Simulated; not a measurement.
Records of electronic-structure calculations.

```yaml
crystal:
  lattice:
    - [-2.884, 2.884, 2.335]
    - [2.884, -2.884, 2.335]
    - [2.884, 2.884, -2.335]
  atoms:
    - { symbol: Zn, position: [0.75, 0.75, 0.0] }
    - { symbol: Zn, position: [0.25, 0.25, 0.0] }
    - { symbol: Cr, position: [0.8415, 0.6585, 0.5], spin: 3.0 }
    - { symbol: Cr, position: [0.3415, 0.8415, 0.183], spin: 3.0 }
    - { symbol: Cr, position: [0.1585, 0.3415, 0.5], spin: 3.0 }
    - { symbol: Cr, position: [0.6585, 0.1585, 0.817], spin: 3.0 }
magnetization:
  spin_polarized: true
kpoints:
  mp_grid: { grid: [7, 7, 7] }
scf:
  occupations: { method: fermi_dirac, width: 0.05 }
hamiltonian:
  xc: pbe
  pseudopotentials: { kind: paw, paw: { folder: soft_1 } }
relax:
  f_tol: 0.015
  max_steps: 70
  cell: {}
output:
  forces: true
  stress: true
# title: ZnCr2: relaxing a made-up structure
# method: DFT, PBE, plane-wave PAW, files of the set soft_1, scalar-relativistic, ferromagnetic start, cell and ions relaxed at zero pressure; PAW set soft_1
# program: unnamed code
# settings: cutoff 420 eV, 7×7×7 k-mesh, Fermi-Dirac occupations, smearing width 0.05 eV, collinear spin, PAW set soft 1, starting moments 0 0 3 3 3 3 μB
# cost: 1 run, 50 s in all on 4 threads of Intel Xeon Platinum 8375C at 2.90GHz (Ice Lake), shared host (the runs of this entry)
# notes: The program’s warnings: seeded moment not kept.
# space group, relaxed: I4/mcm
# conventional cell: a = 5.785, b = 5.785, c = 4.679 Å; α = 90.0°, β = 90.0°, γ = 90.0°
# volume per atom: 13.05 Å³ (guess 12.95)
# total moment: 0.00 μB in the cell of 6 atoms
```

[Logs are printed without paths, hosts, clocks, repeated set-up lines and the standing remarks that a program may print on its own settings, such as how far it seeks lower states.]

[Hosts, paths, dates, database ids (printed as entryN), source tags and the programs' standing remarks are cut or masked in the printed files.]
